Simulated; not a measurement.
Records of electronic-structure calculations.

## NaBe2TlSb2 (built on the sites of a database entry of NaBeSb): relaxing the cell for a phonon run

Symmetry: P-3m1, No. 164, trigonal system. The conventional cell has a = 4.129 Å, b = 4.129 Å, c = 9.835 Å, α = 90.00°, β = 90.00°, γ = 120.00°. Nearest to Na lie 6 Be at 3.33 Å and 6 Sb at 3.34 Å. Tl has 6 Sb at 3.51 Å and 6 Be at 3.52 Å nearest. Nearest to Be lie 3 Sb at 2.38 Å and 3 Na at 3.33 Å. Sb has 3 Be at 2.38 Å and 3 Na at 3.34 Å and 3 Tl at 3.51 Å nearest. Farther neighbours are not listed.

```yaml
method: DFT PBEsol, scalar-relativistic, plane waves, PAW
program: unnamed code
settings_of_one_run: cutoff 420 eV, 9×9×4 k-mesh, fixed occupations
cost: 4 runs, 24 s in all on 8 threads of Arm Neoverse V2, shared host (the runs of this entry)
notes: The structure was built from a prototype and need not be the compound’s stable phase. Spin-orbit coupling is left out, which can matter for the heavy elements here. The starting cell was built on a prototype and not taken from a measurement, so the phase need not exist.
space_group_after_relaxation_within_0p01_a: P-3m1
lattice_constant_a: 4.129 Å
lattice_constant_b: 4.129 Å
lattice_constant_c: 9.835 Å
volume_per_atom: 24.2 Å³
gap_on_the_k_mesh: 0.445 eV
```

The largest force component left is 0.42 meV/Å and the pressure is 0.000 GPa, within the tolerances set. The cell now holds 24.21 Å³/atom. The relaxation keeps the symmetry of its start, so it says nothing on stability against lower symmetry.

[Logs are printed without paths, hosts, clocks, repeated set-up lines and the standing remarks that a program may print on its own settings, such as how far it seeks lower states.]

[Hosts, paths, dates, database ids (printed as entryN), source tags and the programs' standing remarks are cut or masked in the printed files.]
